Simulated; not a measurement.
# V2NO2 MXene monolayer in a perpendicular field

What dipole does a perpendicular field induce in the V2NO2 MXene monolayer? A positive field points along +c.

Program: an electronic-structure code. Level of theory: plane-wave DFT, PBE-D3(BJ), built-in PAW (set soft_1); PAW set soft_1. Results are calculated unless marked as measured.

Most raw output is cut from this account.

## 1. Set-up

The cell holds 5 atoms: 2 O, 2 V and 1 N. Its edges and angles: a = 2.941 Å, b = 2.941 Å, c = 40.172 Å, α = 90.0°, β = 90.0°, γ = 120.0°. Vacuum lies along c.

Structure file:

```cif
data_structure
_symmetry_space_group_name_H-M 'P 1'
_symmetry_Int_Tables_number 1
_cell_length_a 2.9407
_cell_length_b 2.9407
_cell_length_c 40.1717
_cell_angle_alpha 90.000
_cell_angle_beta 90.000
_cell_angle_gamma 120.000
_cell_volume 300.84
loop_
_atom_site_label
_atom_site_type_symbol
_atom_site_fract_x
_atom_site_fract_y
_atom_site_fract_z
_atom_site_occupancy
O1 O 0.33333 0.66667 0.44310 1
V2 V 0.66667 0.33333 0.47112 1
N3 N 0.00000 0.00000 0.50000 1
V4 V 0.33333 0.66667 0.52888 1
O5 O 0.66667 0.33333 0.55690 1
```

## 2. Relaxation

The starting cell is a guess, so the in-plane lattice and the atoms are relaxed first, with the slab cut off from its images along the normal.

input.yaml

```yaml
crystal:
  lattice:
    - [2.940652, 0.0, 0.0]
    - [-1.470326, 2.5466793357, 0.0]
    - [0.0, 0.0, 40.1717308667]
  atoms:
    - { symbol: O, position: [0.3333333333, 0.6666666667, 0.4430976614] }
    - { symbol: V, position: [0.6666666667, 0.3333333333, 0.4711164317], spin: 2.0 }
    - { symbol: "N", position: [0.0, 0.0, 0.5] }
    - { symbol: V, position: [0.3333333333, 0.6666666667, 0.5288835683], spin: 2.0 }
    - { symbol: O, position: [0.6666666667, 0.3333333333, 0.5569023386] }
  periodic: [true, true, false]
magnetization:
  spin_polarized: true
kpoints:
  mp_grid: { grid: [12, 12, 1] }
hamiltonian:
  xc: pbe
  dispersion: d3bj
  pseudopotentials: { kind: paw, paw: { folder: soft_1 } }
scf:
  occupations: { method: fermi_dirac, width: 0.05 }
  convergence: { dr2_threshold: 1.0e-09 }
relax:
  f_tol: 0.004
  max_steps: 90
  cell: {}
output:
  write_potential: true
  write_density: true
  volumetric_format: npy
```

Run with:

```
$ dft run input.yaml --threads 2 --pin off --max-ram 3072MiB --backend cpu --events-out ev --progress --plain --runs-dir out
```

Run time: 2.1 min. Hardware: 2 threads of Arm Neoverse V1, shared host; peak memory 0.69 GiB; 4.2 min of CPU time.

Relaxation path:

```
step  energy less that of the first step (eV)  largest force component (eV/Å)  volume (Å³)
   1                                   0.0000                          2.0761       300.84
   2                                  -0.3342                          0.7285       297.45
   3                                  -0.4000                          0.0890       288.30
   4                                  -0.4011                          0.0090       290.76
   5                                  -0.4021                          0.0098       289.89
   6                                  -0.4021                          0.0026       289.78
  7*                                  -0.3962                          0.0027       289.78
   8                                  -0.3964                          0.0001       289.55
  9*                                  -0.3963                          0.0001       289.55
```

Relaxation steps marked * repeat the geometry before them on a plane-wave basis chosen anew for their cell, so energy and pressure can jump there.

Forces are held to the 12 operations that the run works with; a distortion that breaks them can't arise in this run.

```
cell as run  before  after  change
      a (Å)   2.941  2.885  -1.9 %
      b (Å)   2.941  2.885  -1.9 %
```

The atoms that moved most (Å, along periodic axes as changes of fractional coordinates times the final cell, across vacuum about the mean position):

```
atom     dx     dy      dz  length
  O5  0.000  0.000  -0.126   0.126
  O1  0.000  0.000   0.126   0.126
```

Final coordinates:

```xyz
5
Lattice="2.8850 0.0000 0.0000 -1.4425 2.4984 0.0000 0.0000 0.0000 40.1717" Properties=species:S:1:pos:R:3
O     0.0000    1.6656   17.9258
V     1.4425    0.8328   18.9255
N     0.0000    0.0000   20.0859
V     0.0000    1.6656   21.2463
O     1.4425    0.8328   22.2460
```

This step gave:

| Quantity | Value |
| --- | --- |
| energy at zero smearing | -7348.4610 eV |
| total moment | 0.3216 μB |
| site moments | 3.21e-4, 0.1233, 0.002420, 0.1233, 3.21e-4 μB |

Site moment by atom:

```
atom  site moment (μB)
  O1             0.000
  V2             0.123
  N3             0.002
  V4             0.123
  O5             0.000
```

The lattice constant a goes from 2.941 to 2.885 Å.

## 3. Atoms held, field 0

A sawtooth potential applies the field, turning back in the middle of the vacuum. With the dipole correction the typed value is the field outside the slab. The induced dipole is small, so the SCF threshold is tight.

The cell differs from the one that the last finished run ended in (c 40.172 → 22.320 Å).

input.yaml

```yaml
crystal:
  lattice:
    - [2.8849505996, 0.0, 0.0]
    - [-1.4424752998, 2.4984405079, 0.0]
    - [0.0, 0.0, 22.3202000204]
  atoms:
    - { symbol: O, position: [0.3333333333, 0.6666666667, 0.403222193] }
    - { symbol: V, position: [0.6666666667, 0.3333333333, 0.448011783], spin: 0.12 }
    - { symbol: "N", position: [0.0, 0.0, 0.5] }
    - { symbol: V, position: [0.3333333333, 0.6666666667, 0.551988217], spin: 0.12 }
    - { symbol: O, position: [0.6666666667, 0.3333333333, 0.596777807] }
magnetization:
  spin_polarized: true
kpoints:
  mp_grid: { grid: [18, 18, 1] }
  band_path:
    path: [[0, 0, 0], [0.5, 0, 0], [0.33333333, 0.33333333, 0], [0, 0, 0]]
    npoints: 16
hamiltonian:
  xc: pbe
  dispersion: d3bj
  pseudopotentials: { kind: paw, paw: { folder: soft_1 } }
scf:
  occupations: { method: fermi_dirac, width: 0.02585 }
  convergence: { dr2_threshold: 1.0e-10 }
efield:
  axis: 3
  dipole_correction: true
  ramp_position: 0.97
  ramp_width: 0.06
  amplitude: 0
output:
  dos: { projected: true, e_range: [-6, 5] }
  write_potential: true
  write_density: true
  volumetric_format: npy
  elf: true
```

It took 3.6 min on 2 threads; peak memory 0.87 GiB; 7.1 min of CPU time.

Numbers from this step:

- energy at zero smearing: -7348.4873 eV
- site moments: -0.008725, -0.5517, -2.87e-8, 0.5517, 0.008725 μB
- work function, upper face: 6.301 eV
- dipole along the normal: -4.96e-7 e·Å

Running mean over a fixed 2.5 Å (it still follows the layers) of the planar mean; the ramp of the sawtooth is left out. Table of electron's electrostatic potential energy less the Fermi level by z:

z (Å), electron's electrostatic potential energy less the Fermi level (eV) and a bar from the least value:
```
     2.98        6.3 ##############################
     3.42        6.3 ##############################
     3.87        6.3 ##############################
     4.32        6.3 ##############################
     4.76        6.3 ##############################
     5.21        6.3 ##############################
     5.65        6.3 ##############################
     6.10        6.3 ##############################
     6.55        6.3 ##############################
     6.99        6.1 ##############################
     7.44        5.2 ############################
     7.89        2.9 #########################
     8.33       -0.5 ###################
     8.78       -4.2 #############
     9.23       -7.9 ########
     9.67      -10.6 ###
    10.12      -12.2 #
    10.56      -12.6 
    11.01      -12.7 
    11.31      -12.7 
    11.76      -12.6 
    12.20      -12.2 #
    12.65      -10.6 ###
    13.09       -7.9 ########
    13.54       -4.2 #############
    13.99       -0.5 ###################
    14.43        2.9 #########################
    14.88        5.2 ############################
    15.33        6.1 ##############################
    15.77        6.3 ##############################
    16.22        6.3 ##############################
    16.67        6.3 ##############################
    17.11        6.3 ##############################
    17.56        6.3 ##############################
    18.00        6.3 ##############################
    18.45        6.3 ##############################
    18.90        6.3 ##############################
    19.34        6.3 ##############################
```

The density of states has structure finer than the step of the table below, so its rows give means over 0.2 eV, whole bins alone (the curve runs from -6 to 1.77 eV). Peaks (eV: height): total -5.89: 16.8, -4.62: 11.1, -3.35: 16.7, 0.40: 12.5, 0.81: 20.3, 1.22: 17.0, 1.44: 52.6; up = down -5.89: 8.41, -4.62: 5.57, -3.35: 8.34, 0.40: 6.26, 0.81: 10.2, 1.22: 8.51, 1.44: 26.3.

Density of states against energy, zero at the Fermi level; means over each step; values in states/eV a cell:

```
energy (eV)  total  up = down
       -5.8   5.93       2.97
       -5.6   2.99       1.49
       -5.4   3.01       1.51
       -5.2   2.81       1.41
       -5.0   2.14       1.07
       -4.8   2.24       1.12
       -4.6   7.69       3.84
       -4.4   6.30       3.15
       -4.2   5.00       2.50
       -4.0   3.72       1.86
       -3.8   3.99       2.00
       -3.6   2.47       1.24
       -3.4   4.43       2.22
       -3.2   1.31      0.653
       -3.0  0.945      0.473
       -2.8  0.936      0.468
       -2.6   1.24      0.618
       -2.4  0.546      0.273
       -2.2      0          0
       -2.0      0          0
       -1.8      0          0
       -1.6      0          0
       -1.4  0.169     0.0845
       -1.2   1.83      0.917
       -1.0   3.75       1.88
       -0.8   2.60       1.30
       -0.6   1.63      0.817
       -0.4   1.35      0.676
       -0.2   1.49      0.746
        0.0   4.02       2.01
        0.2   4.64       2.32
        0.4   7.45       3.73
        0.6   5.20       2.60
        0.8   8.80       4.40
        1.0   1.50      0.748
        1.2   6.08       3.04
        1.4   12.0       6.00
        1.6  0.497      0.249
```

Projected DOS per atom over height of the atomic layer and energy from the Fermi level. Layers: O V N V O from below.

Values in states/eV, 22 rows by 5 columns, each cell a mean:
```
0.05 0.48 0.10 0.48 0.05
0.28 3.36 0.56 3.36 0.28
0.17 1.95 0.36 1.95 0.17
0.29 2.58 0.31 2.58 0.29
0.17 2.25 0.20 2.25 0.17
0.15 0.96 0.12 0.96 0.15
0.09 0.59 0.09 0.59 0.09
0.30 1.26 0.14 1.26 0.30
0.26 0.59 0.05 0.59 0.26
0.00 0.00 0.00 0.00 0.00
0.00 0.00 0.00 0.00 0.00
0.04 0.00 0.04 0.00 0.04
0.36 0.05 0.35 0.05 0.36
0.28 0.07 0.25 0.07 0.28
1.07 0.18 0.71 0.18 1.07
1.06 0.24 0.61 0.24 1.06
1.52 0.43 0.50 0.43 1.52
2.36 0.62 0.28 0.62 2.36
1.41 0.57 0.10 0.57 1.41
0.77 0.34 0.24 0.34 0.77
0.88 0.52 0.38 0.52 0.88
1.36 1.13 1.40 1.13 1.36
```
Columns: height of the atomic layer (Å) from 9 to 13.3 (not evenly spaced); rows upwards: energy from the Fermi level (eV) from -5.96 to 1.78.

Projected DOS per atom, spin up over height of the atomic layer and energy from the Fermi level. Layers: O V N V O from below.

Values in states/eV, 22 rows by 5 columns, each cell a mean:
```
0.04 0.45 0.05 0.03 0.01
0.22 2.96 0.28 0.40 0.06
0.05 0.89 0.18 1.06 0.12
0.12 1.19 0.16 1.39 0.17
0.07 0.77 0.10 1.48 0.10
0.05 0.24 0.06 0.72 0.10
0.03 0.10 0.04 0.49 0.06
0.10 0.32 0.07 0.94 0.19
0.10 0.17 0.02 0.42 0.16
0.00 0.00 0.00 0.00 0.00
0.00 0.00 0.00 0.00 0.00
0.02 0.00 0.02 0.00 0.02
0.18 0.02 0.17 0.03 0.17
0.14 0.03 0.12 0.04 0.13
0.57 0.08 0.36 0.10 0.49
0.58 0.11 0.30 0.12 0.48
0.81 0.22 0.25 0.22 0.72
1.26 0.31 0.14 0.31 1.10
0.61 0.26 0.05 0.31 0.80
0.40 0.17 0.12 0.17 0.37
0.51 0.28 0.19 0.24 0.36
0.64 0.51 0.70 0.62 0.72
```
Columns: height of the atomic layer (Å) from 9 to 13.3 (not evenly spaced); rows upwards: energy from the Fermi level (eV) from -5.96 to 1.78.

Projected DOS per atom, spin down over height of the atomic layer and energy from the Fermi level. Layers: O V N V O from below.

Ten even steps from '_' (0.00 states/eV) to '@' (2.96 states/eV), each cell a mean:
```
______..__
__..__@@__
__--__::__
__==__==__
__++__::__
__::______
__..______
__--__..__
__..______
__________
__________
__________
__________
__________
..__..__..
..__..__..
::______::
--..__..==
::..____::
..______..
..______..
::::::..::
```
Columns: height of the atomic layer (Å) from 9 to 13.3 (not evenly spaced); rows upwards: energy from the Fermi level (eV) from -5.96 to 1.78.

Deep bands are left out, so band numbers here count from the lowest band kept and differ from the log's. The electronic bands at the labelled points (eV, zero at the Fermi level; # counts the bands kept):

```
  point  up #10  up #11  up #12  up #13  down #10  down #11  down #12  down #13
      Γ   -1.13   -1.13   -0.06    0.28     -1.13     -1.13     -0.06      0.28
halfway   -1.07   -0.16    0.48    0.71     -1.07     -0.16      0.48      0.71
      M   -1.34    0.25    0.33    0.82     -1.34      0.25      0.33      0.82
halfway   -0.79    0.20    0.37    0.81     -0.79      0.20      0.37      0.81
      K   -0.25   -0.16    0.38    0.87     -0.25     -0.16      0.38      0.87
halfway   -0.80   -0.14    0.56    0.82     -0.80     -0.14      0.56      0.82
      Γ   -1.13   -1.13   -0.06    0.28     -1.13     -1.13     -0.06      0.28
```

Site moment by atom:

```
atom  site moment (μB)
  O1            -0.009
  V2            -0.552
  N3             0.000
  V4             0.552
  O5             0.009
```

Spin density in the ca plane at fractional y = 0.333, with atoms of V and O within 0.2 Å of it.

Values in e/Å³, 5 rows by 16 columns, each cell a mean:
```
 0.00  0.00  0.00  0.00  0.00  0.00 -0.02 -0.18 -0.05  0.01  0.00  0.00  0.00  0.00  0.00  0.00
 0.00  0.00  0.00  0.00  0.00  0.00 -0.05 -0.56 -0.15  0.00  0.00  0.02  0.00  0.00  0.00  0.00
 0.00  0.00  0.00  0.00  0.00  0.00 -0.02 -0.18 -0.05  0.01  0.00  0.00  0.00  0.00  0.00  0.00
 0.00  0.00  0.00  0.00  0.00  0.00  0.00 -0.02  0.00  0.02  0.03  0.00  0.00  0.00  0.00  0.00
 0.00  0.00  0.00  0.00  0.00  0.00  0.00 -0.02  0.00  0.02  0.03  0.00  0.00  0.00  0.00  0.00
```
Columns run along c (16.0 Å, from fractional 0.12 to 0.83 of the cell), rows up along a (2.9 Å). Atoms in or near the plane, at fractional coordinates: V at (0.45, 0.67), O at (0.60, 0.67).

Valence density in the ca plane at fractional y = 0.333, with atoms of V and O within 0.2 Å of it. It is the smooth field of the valence electrons, not physical close to the nuclei.

Values in e/Å³, 5 rows by 16 columns, each cell a mean:
```
 0  0  0  0  0  0  0  0  3  1  0  1  1  0  0  0
 0  0  0  0  0  0  0  0 10  3  0  3  4  0  0  0
 0  0  0  0  0  0  0  0  3  1  0  1  1  0  0  0
 0  0  0  0  0  0  0  0  0  0  1  0  0  0  0  0
 0  0  0  0  0  0  0  0  0  0  1  0  0  0  0  0
```
Columns run along c (16.0 Å, from fractional 0.07 to 0.78 of the cell), rows up along a (2.9 Å). Atoms in or near the plane, at fractional coordinates: V at (0.45, 0.67), O at (0.60, 0.67).

Electrostatic potential energy in the ca plane at fractional y = 0.333, with atoms of V and O within 0.2 Å of it. With pseudopotentials it is smooth inside the atoms' cores, unlike the true potential.

Ten even steps from '0' (-41 eV) to '9' (6 eV), each cell a mean:
```
99999999999999999974114788777568999999999999
99999999999999999860000588884004999999999999
99999999999999999850000488883003999999999999
99999999999999999861001588885115999999999999
99999999999999999975225788777679999999999999
99999999999999999987777877546889999999999999
99999999999999999988888876435789999999999999
99999999999999999987667887656889999999999999
```
Columns run along c (16.0 Å, from fractional 0.12 to 0.83 of the cell; values clipped at the 3rd and 97th percentile), rows up along a (2.9 Å). Atoms in or near the plane, at fractional coordinates: V at (0.45, 0.67), O at (0.60, 0.67).

The work function of the upper face is 6.30 eV.

## 4. Single point, field 0.1 V/Å

Edit input.yaml of step 3 so:

```diff
@@ -28,7 +28,6 @@
   dipole_correction: true
-  ramp_position: 0.97
-  ramp_width: 0.06
-  amplitude: 0
+  ramp_position: 0.9265
+  ramp_width: 0.147
+  amplitude: 0.1
 output:
-  dos: { projected: true, e_range: [-6, 5] }
   write_potential: true
@@ -36,2 +35 @@
   volumetric_format: npy
-  elf: true
```

Wall time 84 s (2 threads); peak memory 0.61 GiB.

The dipole is 0.0215 e·Å.

## 5. Single point, field -0.1 V/Å

Edit input.yaml of step 4 so:

```diff
@@ -30,3 +30,3 @@
   ramp_width: 0.147
-  amplitude: 0.1
+  amplitude: -0.1
 output:
```

Run time: 82 s. Hardware: 2 threads; peak memory 0.61 GiB; 2.7 min of CPU time.

The dipole is -0.0215 e·Å.

## 6. Response, atoms held

This step: plane-wave DFT, PBE-D3(BJ), built-in PAW (set soft_1); response to a field along the normal, atoms held; PAW set soft_1.

The dipoles give the slope, and the difference of two potentials shows where the field is screened.

Numbers from this step:

```
equivalent conductor thickness p/(ε₀AE) : 5.407 Å
distance between the outer atoms        : 4.320 Å
```

Table of dipole of the cell by applied field:

```
applied field (V/Å)  dipole of the cell (e·Å)
            -0.1000                   -0.0215
             0.0000                   -5.0e-7
             0.1000                    0.0215
```

The total moment by applied field:

```
applied field (V/Å)  total moment (μB)
            -0.1000            0.00700
             0.0000            -1.2e-7
             0.1000            0.00700
```

Local field over the applied field, running mean. From the potentials at -0.1 and 0.1 V/Å; running mean over 2.5 Å. Local field over applied field against z:

```
z (Å)  local field over applied field
  4.5                           1.000
  5.0                           1.000
  5.5                           0.998
  6.0                           0.993
  6.5                           0.977
  7.0                           0.929
  7.5                           0.818
  8.0                           0.661
  8.5                           0.480
  9.0                           0.303
  9.5                           0.155
 10.0                          0.0651
 10.5                          0.0243
 11.0                          0.0141
 11.5                          0.0158
 12.0                          0.0349
 12.5                          0.0897
 13.0                           0.203
 13.5                           0.365
 14.0                           0.546
 14.5                           0.720
 15.0                           0.865
 15.5                           0.952
 16.0                           0.985
 16.5                           0.996
 17.0                           0.999
 17.5                           1.000
 18.0                           1.000
```

Electrons, planar mean, per unit field. Table of induced electron density by z:

z (Å), induced electron density (e/Å³ per V/Å) and a bar from the least value:
```
      4.5    0.00000 ###############
      5.0    0.00000 ###############
      5.5    0.00001 ###############
      6.0    0.00002 ###############
      6.5    0.00009 ###############
      7.0    0.00031 ################
      7.5    0.00101 ###################
      8.0    0.00273 ##########################
      8.5    0.00389 ##############################
      9.0    0.00161 #####################
      9.5    0.00081 ##################
     10.0    0.00042 #################
     10.5    0.00022 ################
     11.0    0.00003 ###############
     11.5   -0.00022 ##############
     12.0   -0.00003 ###############
     12.5   -0.00015 ###############
     13.0   -0.00173 ########
     13.5   -0.00207 #######
     14.0   -0.00394 
     14.5   -0.00198 ########
     15.0   -0.00066 #############
     15.5   -0.00020 ##############
     16.0   -0.00005 ###############
     16.5   -0.00001 ###############
     17.0    0.00000 ###############
     17.5    0.00000 ###############
     18.0    0.00000 ###############
```

By hand: between -0.1 and 0.1 V/Å the dipole changes by 0.04307 e·Å, a slope of 0.2154 e·Å²/V. A perfect conductor of thickness t has p = ε₀AEt, so t = 180.95 × 0.2154 / 7.208 = 5.41 Å (e/ε₀ = 180.95 V·Å, A in Å²).

The induced dipole is that of a conductor 5.41 Å thick.

## 7. Summary of results

| Property | Result |
| --- | --- |
| gap without field | none |
| work function, upper face | 6.30 eV |
| equivalent conductor thickness, atoms held | 5.41 Å |

The induced dipole equals that of a perfect conductor 5.41 Å thick, while the outer atoms lie 4.32 Å apart. There is no gap over 0.03 eV, with or without the field. The magnetic order is the one reached from the typed start; other orders were not compared. The MXene's terminations sit over the metal atoms of its far layer; the site over carbon or nitrogen, which some compounds prefer, was not run.

[Logs are printed without paths, hosts, clocks, repeated set-up lines and the standing remarks that a program may print on its own settings, such as how far it seeks lower states.]

[Hosts, paths, dates, database ids (printed as entryN), source tags and the programs' standing remarks are cut or masked in the printed files.]

[Maps of the electrostatic potential energy from the program leave out the sawtooth potential of an applied field or a dipole correction, so their vacuum need not be flat; planar profiles and work functions include it.]
